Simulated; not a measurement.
# MgS(100) slab (72 atoms): cheaper and dearer calculations compared, part 2 of 4

One fixed geometry of MgS(100) slab (72 atoms) is solved on a ladder of settings. A setting counts as converged where the r.m.s. difference of forces stays under 1 % of the r.m.s. force.

Kohn-Sham DFT, PBE, PAW (set soft_2), plane waves.

The cell: 36 Mg and 36 S. Beside vacuum, support functions can miss their usual error bounds without a warning. Only the Γ point is sampled in the main run, in a cell whose shortest periodic width is 11 Å.

So far. Step 3 (Own harder PAW set (620 eV)): Forces differ from the reference by 0.67 meV/Å r.m.s., 0.24 % of their size. It took 53 s and 10 cycles; the reference's time can't be set against it, since the two runs asked for unlike analyses. Step 4 (Support functions low): Forces differ from the reference by 0.79 meV/Å r.m.s., 0.28 % of their size, well within a tolerance of 1 %; the energy by -0.46 meV/atom.

## 5. Isolated slab (cell lengthened by the program)

Periodic images along the normal couple through the vacuum; this run cuts them off.

This step: Kohn-Sham DFT, PBE, PAW (set soft_2), plane waves.

Contents of input.yaml:

```yaml
crystal:
  lattice:
    - [11.03087, 0.0, 0.0]
    - [0.0, 11.03087, 0.0]
    - [0.0, 0.0, 21.8]
  atoms:
    [... the 72 atom lines of step 2 ...]
  periodic: [true, true, false]
kpoints:
  mp_grid: { grid: [1, 1, 1] }
hamiltonian:
  xc: pbe
scf:
  occupations: { method: fixed }
output:
  forces: true
  populations: true
  dos:
    method: { smearing: { sigma: 0.08 } }
    de: 0.1
    projected: { site_lists: { Mg: [Mg], S: [S] } }
  eigenvalues: true
  write_density: true
  write_potential: true
  volumetric_format: npy
```

On the command line:

```
dft run input.yaml --threads 4 --pin off --max-ram 8192MiB --backend cpu --events-out ev --progress --plain --runs-dir out
```

Numbers of over 12 decimals in the logs are rounded to 6 here.

What it wrote:

```text
Warning: crystal.periodic: the lattice vector that does not repeat stood 0.000° off the slab's normal, 21.800 Å along it as the deck builds it. The run solves the slab on a vector along the normal, 39.590 Å long, with every atom where it was (on the deck's vector they left 13.90 Å outside them, and the widest stretch free of ions among them is 2.53 Å). [...]
crystal.periodic: the lattice vector that does not repeat stood 0.000° off the slab's normal, 21.800 Å along it as the deck builds it. The run solves the slab on a vector along the normal, 39.590 Å long, with every atom where it was (on the deck's vector they left 13.90 Å outside them, [...]
[...]
Crystal: 72 atoms, lattice volume = 4817.336 Å³
Basis set: ecut = 420 eV, 94169 PW (Γ), exchange–correlation on 150×150×540 points (8 copies of the dense FFT grid, shifted against one another)
Bands: 360, of which v1, the nominal top of the filled ones, is band 288 counted from 1 (287 counted from 0)
Symmetry: 1 space group operations
[...]
k-points: 1
[...]
SCF iter   1: F=—  HF=-101824.518788 eV  |F-HF|=—  |Δ(HF+E_count)|=         —  Δρ=1.01e-3  dr2=7.69e-2  ethr=1.77e-3  ⟨swp⟩=6.0  Hψ=1355  notcnv=0  defer=70
[...]
SCF iter   7: F=—  HF=-101824.524065 eV  |F-HF|=—  |Δ(HF+E_count)|=   9.56e-7  Δρ=2.48e-6  dr2=4.07e-7  ethr=1.52e-9  ⟨swp⟩=3.0  Hψ=490  notcnv=0  defer=70
SCF iter   8: F=-101824.524065 eV  HF=-101824.524065 eV  |F-HF|=7.35e-8  |Δ(HF+E_count)|=   1.68e-7  Δρ=9.01e-7  dr2=5.14e-8  ethr=1.74e-11  ⟨swp⟩=41.0  Hψ=5097  notcnv=0
SCF 1 converged in 8 iterations: F = -101824.524065 eV  dr2 = 5.14e-8
[...]
SCF converged after 8 iterations
Free energy (F): -101824.524065 eV
[...]
Internal energy: -101824.524065 eV  (E = F + TS)
E sigma→0 (E₀):  -101824.524065 eV
Fermi energy:    -4.798196 eV
[...]
Σ components = -101824.524065   (vs F -101824.524065, Δ=0.00e0)
--- Forces (eV/Å), atoms counted from 1 ---
  atom   1  Mg    -0.14948526    -0.01460203     0.70525235
  atom   2  S     -0.09575425     0.09199656    -0.53285386
  atom   3  Mg     0.01330824    -0.04664780    -0.01321682
  atom   4  S      0.10110502    -0.21003560    -0.21898190
[...]
atom  72  S      0.01488773     0.26230172     0.62025719
  max |Σ_I F_I| component: 2.23e-4 eV/Å
--- Band table (eV) ---
[...]
° read free of the cell's end (the report's vacuum.weakly_bound_levels)
--- Löwdin populations: 72 sites ---
  site symbol       q [e]
     0     Mg      8.5453
     1      S      7.3028
     2     Mg      8.5585
[...]
71      S      7.3013
  spilling = 0.008852 (of n_electrons = 576.000000)
```

Run time: 57 s. Hardware: 4 threads of Arm Neoverse V2, shared host; peak memory 4.7 GiB.

The program notes that it set the height of the cell itself.

Forces differ from the reference by 0.21 meV/Å r.m.s., 0.075 % of their size. It took 57 s and 8 cycles; the reference's time can't be set against it, since the two runs asked for unlike analyses.

Numbers from this run:

```yaml
free_energy: -101824.5241 eV
free_energy_per_atom: -1414.2295 eV/atom
scf_cycles: 8
r_m_s_force_component: 0.2823 eV/Å
longest_force: 0.8093 eV/Å
fermi_energy: -4.798 eV
spacing_of_highest_filled_and_lowest_empty_level: 2.864 eV
potential_4p5_a_over_the_upper_face: 4.804 eV
potential_4p5_a_under_the_lower_face: 4.804 eV
spilling_of_the_projection: 0.008852
```

Length of the force by element and coordination:

```tsv
element	coordination	atoms	mean length of the force (eV/Å)	spread	least	most
Mg	all	36	0.404	0.255	0.0503	0.809
Mg	5	18	0.648	0.0776	0.512	0.809
Mg	6	18	0.159	0.0646	0.0503	0.350
S	all	36	0.455	0.208	0.110	0.799
S	5	18	0.641	0.0889	0.451	0.799
S	6	18	0.269	0.0973	0.110	0.439
```

Löwdin charges by element and coordination (they lack the spilled electrons, 0.071 e an atom on average):

```tsv
element	coordination	atoms	mean charge (e)	spread	least	most
Mg	all	36	1.45	0.0055	1.44	1.46
Mg	5	18	1.45	0.0019	1.45	1.46
Mg	6	18	1.44	0.0016	1.44	1.45
S	all	36	-1.31	0.0067	-1.32	-1.30
S	5	18	-1.30	0.0023	-1.31	-1.30
S	6	18	-1.31	0.0011	-1.32	-1.31
```

Density of states as counts of states in windows of 1 eV (from the Fermi level), total and the larger projections:

```tsv
from (eV)	to (eV)	total	S p	Mg s	S s
-14	-13	0.0	0.0	0.0	0.0
-13	-12	2.5	0.0	1.0	1.5
-12	-11	42.5	0.5	5.8	36.0
-11	-10	27.0	0.1	0.5	26.3
-10	-5	0.0	0.0	0.0	0.0
-5	-4	7.5	5.7	1.5	0.2
-4	-3	55.4	45.4	7.4	1.8
-3	-2	37.1	32.6	2.8	0.7
-2	-1	41.0	39.0	0.5	0.2
-1	0	73.0	70.9	0.4	0.2
0	1	2.0	2.0	0.0	0.0
1	2	0.0	0.0	0.0	0.0
2	3	2.0	0.1	1.2	0.6
3	4	25.9	2.8	13.4	1.0
4	5	34.2	2.6	11.2	0.8
```

The curve was stored every 0.10 eV, coarse against its broadening of 0.08 eV, so these counts are rough.

With fixed occupations the program's Fermi level is the highest filled level; weight inside the gap is the broadening of levels at its edges.

The stored curve holds about 288 of the 576 electrons; the rest, give or take the few that broadening carries across the Fermi level, lie in deeper levels below its range.

The levels nearest the highest filled one (over half full), pooled over k-points and spins:

```tsv
level less the highest filled one (eV)	occupation
-0.137	2
-0.120	2
-0.107	2
-0.103	2
-0.0021	2
0	2
2.86	0
3.20	0
3.51	0
3.54	0
3.56	0
3.57	0
```

Planar average of the electrostatic potential energy along the normal, with the Fermi level as zero, after a running mean with a triangular window 4 Å wide at its base:

```tsv
height (Å)	potential energy (eV)
0.0	4.80
1.2	4.80
2.2	4.80
3.4	4.78
4.5	4.34
5.6	1.21
6.7	-3.62
7.9	-3.21
8.9	-3.38
10.1	-3.53
11.3	-3.11
12.5	-3.80
13.5	-3.02
14.7	-3.97
15.8	-0.64
16.9	3.58
18.0	4.73
19.2	4.79
20.2	4.79
21.4	4.79
22.6	4.79
23.6	4.79
24.8	4.79
26.0	4.79
27.0	4.79
28.2	4.79
29.3	4.79
30.5	4.80
31.5	4.80
32.7	4.80
33.9	4.80
34.9	4.80
36.1	4.80
37.2	4.80
38.3	4.80
39.4	4.80
```

## 6. Cutoff 300 eV

A lower cutoff means fewer plane waves; the question is what that does to the forces. It goes from 420 to 300 eV.

input.yaml, the sections that differ from step 5:

```yaml
crystal:
  lattice:
    - [11.03087, 0.0, 0.0]
    - [0.0, 11.03087, 0.0]
    - [0.0, 0.0, 21.8]
  atoms:
    [... the 72 atom lines of step 2 ...]
output:
  forces: true
  populations: true
  dos:
    method: { smearing: { sigma: 0.15 } }
    de: 0.1
    projected: { site_lists: { Mg: [Mg], S: [S] } }
  eigenvalues: true
basis:
  ecutwfc: "300 eV"
# kpoints, hamiltonian, scf: as in step 5
```

What it wrote:

```text
Warning: basis.ecutwfc = 300 eV is below the records' recommended 420 eV, and the density's cutoff is lower with it unless basis.ecutrho_ratio is high enough to keep the records' density cutoff: compare with a run at a higher cutoff
[...]
Crystal: 72 atoms, lattice volume = 2652.626 Å³
Basis set: ecut = 300 eV, 31293 PW (Γ), exchange–correlation on 128×128×250 points (8 copies of the dense FFT grid, shifted against one another)
Bands: 360, of which v1, the nominal top of the filled ones, is band 288 counted from 1 (287 counted from 0)
Symmetry: 1 space group operations
[...]
k-points: 1
[...]
SCF iter   1: F=—  HF=-101823.452986 eV  |F-HF|=—  |Δ(HF+E_count)|=         —  Δρ=1.54e-3  dr2=7.15e-2  ethr=1.77e-3  ⟨swp⟩=5.0  Hψ=1303  notcnv=0  defer=67
[...]
SCF iter   8: F=-101823.457940 eV  HF=-101823.457940 eV  |F-HF|=3.46e-8  |Δ(HF+E_count)|=   6.46e-8  Δρ=7.61e-7  dr2=4.80e-8  ethr=1.74e-11  ⟨swp⟩=23.0  Hψ=2819  notcnv=0
SCF 1 converged in 8 iterations: F = -101823.457940 eV  dr2 = 4.80e-8
[...]
SCF converged after 8 iterations
Free energy (F): -101823.457940 eV
[...]
Internal energy: -101823.457940 eV  (E = F + TS)
E sigma→0 (E₀):  -101823.457940 eV
Fermi energy:    0.551863 eV
[...]
--- Forces (eV/Å), atoms counted from 1 ---
  atom   1  Mg    -0.14947993    -0.01459040     0.70523319
  atom   2  S     -0.09580430     0.09198166    -0.53547997
  atom   3  Mg     0.01333113    -0.04648869    -0.01260892
  atom   4  S      0.10127500    -0.21029226    -0.21932868
  atom   5  Mg     0.02483897    -0.03585735     0.10466216
  atom   6  S     -0.21810931     0.24957792    -0.18423240
  atom   7  Mg     0.07066657    -0.09251648    -0.71232206
  atom   8  S      0.01311962     0.03514896     0.57499091
  atom   9  Mg    -0.13254744     0.04376530     0.79699191
  atom  10  S     -0.05441319     0.10722246    -0.56930539
  atom  11  Mg     0.23387163    -0.21328336    -0.14898591
  atom  12  S     -0.20064962     0.28646742    -0.09015760
  atom  13  Mg    -0.01591318    -0.19624460     0.02578236
  atom  14  S      0.12740382     0.03351514     0.14551163
[...]
atom  71  Mg    -0.03731857    -0.04887148    -0.57686537
  atom  72  S      0.01496300     0.26237043     0.62227861
  max |Σ_I F_I| component: 4.94e-5 eV/Å
--- Band table (eV) ---
[...]
--- Löwdin populations: 72 sites ---
  site symbol       q [e]
     0     Mg      8.5449
     1      S      7.3032
     2     Mg      8.5580
[...]
71      S      7.3018
  spilling = 0.008846 (of n_electrons = 576.000000)
```

Wall time 17 s (4 threads); peak memory 1.8 GiB; 64 s of CPU time.

The program notes that the cutoff lies under the one recommended for these potentials.

Forces differ from the reference by 0.71 meV/Å r.m.s., 0.25 % of their size, well within a tolerance of 1 %; the energy by +15 meV/atom. The setting is coarser than the default on purpose.

## 7. K-mesh 2×2×1

A denser mesh tests the sampling of the Brillouin zone.

input.yaml, the sections that differ from step 6:

```yaml
kpoints:
  mp_grid: { grid: [2, 2, 1] }
output:
  forces: true
  populations: true
  dos:
    method: { smearing: { sigma: 0.08 } }
    de: 0.1
    projected: { site_lists: { Mg: [Mg], S: [S] } }
  eigenvalues: true
# crystal, hamiltonian, scf: as in step 6
# basis: removed
```

What it wrote:

```text
[...]
Crystal: 72 atoms, lattice volume = 2652.626 Å³
Basis set: ecut = 420 eV, 51813 PW (Γ), exchange–correlation on 150×150×300 points (8 copies of the dense FFT grid, shifted against one another)
Bands: 360, of which v1, the nominal top of the filled ones, is band 288 counted from 1 (287 counted from 0)
Symmetry: 1 space group operations
[...]
k-points: 4
[...]
SCF iter   1: F=—  HF=-101827.479458 eV  |F-HF|=—  |Δ(HF+E_count)|=         —  Δρ=5.77e-4  dr2=1.70e-2  ethr=1.77e-3  ⟨swp⟩=5.5  Hψ=4746  notcnv=0  defer=275
[...]
SCF iter   6: F=—  HF=-101827.481009 eV  |F-HF|=—  |Δ(HF+E_count)|=   4.67e-6  Δρ=2.39e-6  dr2=2.61e-7  ethr=5.17e-10  ⟨swp⟩=2.0  Hψ=1682  notcnv=0  defer=272
SCF iter   7: F=-101827.481010 eV  HF=-101827.481010 eV  |F-HF|=1.84e-8  |Δ(HF+E_count)|=   4.02e-7  Δρ=7.12e-7  dr2=3.78e-8  ethr=1.74e-11  ⟨swp⟩=24.5  Hψ=11049  notcnv=0
SCF 1 converged in 7 iterations: F = -101827.481010 eV  dr2 = 3.78e-8
[...]
SCF converged after 7 iterations
Free energy (F): -101827.481010 eV
[...]
Internal energy: -101827.481010 eV  (E = F + TS)
E sigma→0 (E₀):  -101827.481010 eV
Fermi energy:    0.514348 eV
[...]
Σ components = -101827.481010   (vs F -101827.481010, Δ=0.00e0)
--- Forces (eV/Å), atoms counted from 1 ---
  atom   1  Mg    -0.15155183    -0.01439228     0.69697628
  atom   2  S     -0.09969387     0.09001251    -0.59002294
  atom   3  Mg     0.00887254    -0.04659341    -0.00879796
  atom   4  S      0.10193318    -0.20980236    -0.26156529
[...]
atom  72  S      0.00551493     0.26012154     0.66710076
  max |Σ_I F_I| component: 1.72e-4 eV/Å
--- Band table (eV) ---
[...]
--- Löwdin populations: 72 sites ---
  site symbol       q [e]
     0     Mg      8.5473
     1      S      7.2936
     2     Mg      8.5632
[...]
71      S      7.2924
  spilling = 0.009220 (of n_electrons = 576.000000)
```

Run time: 2.1 min. Hardware: 4 threads; peak memory 6.3 GiB.

The program notes that it cut back its work space to fit the memory limit.

Forces differ from the reference by 19 meV/Å r.m.s., 6.7 % of their size, far over a tolerance of 1 %; the energy by -41 meV/atom and the gap by -0.16 eV. It took 2.1 min and 7 cycles; the reference's time can't be set against it, since the two runs asked for unlike analyses. This is the tighter run, so the reference isn't converged in this setting (nor is this run shown to be).

(Continued in part 3 of 4.)

[Logs are printed without paths, hosts, clocks, repeated set-up lines and the standing remarks that a program may print on its own settings, such as how far it seeks lower states.]

[Hosts, paths, dates, database ids (printed as entryN), source tags and the programs' standing remarks are cut or masked in the printed files.]
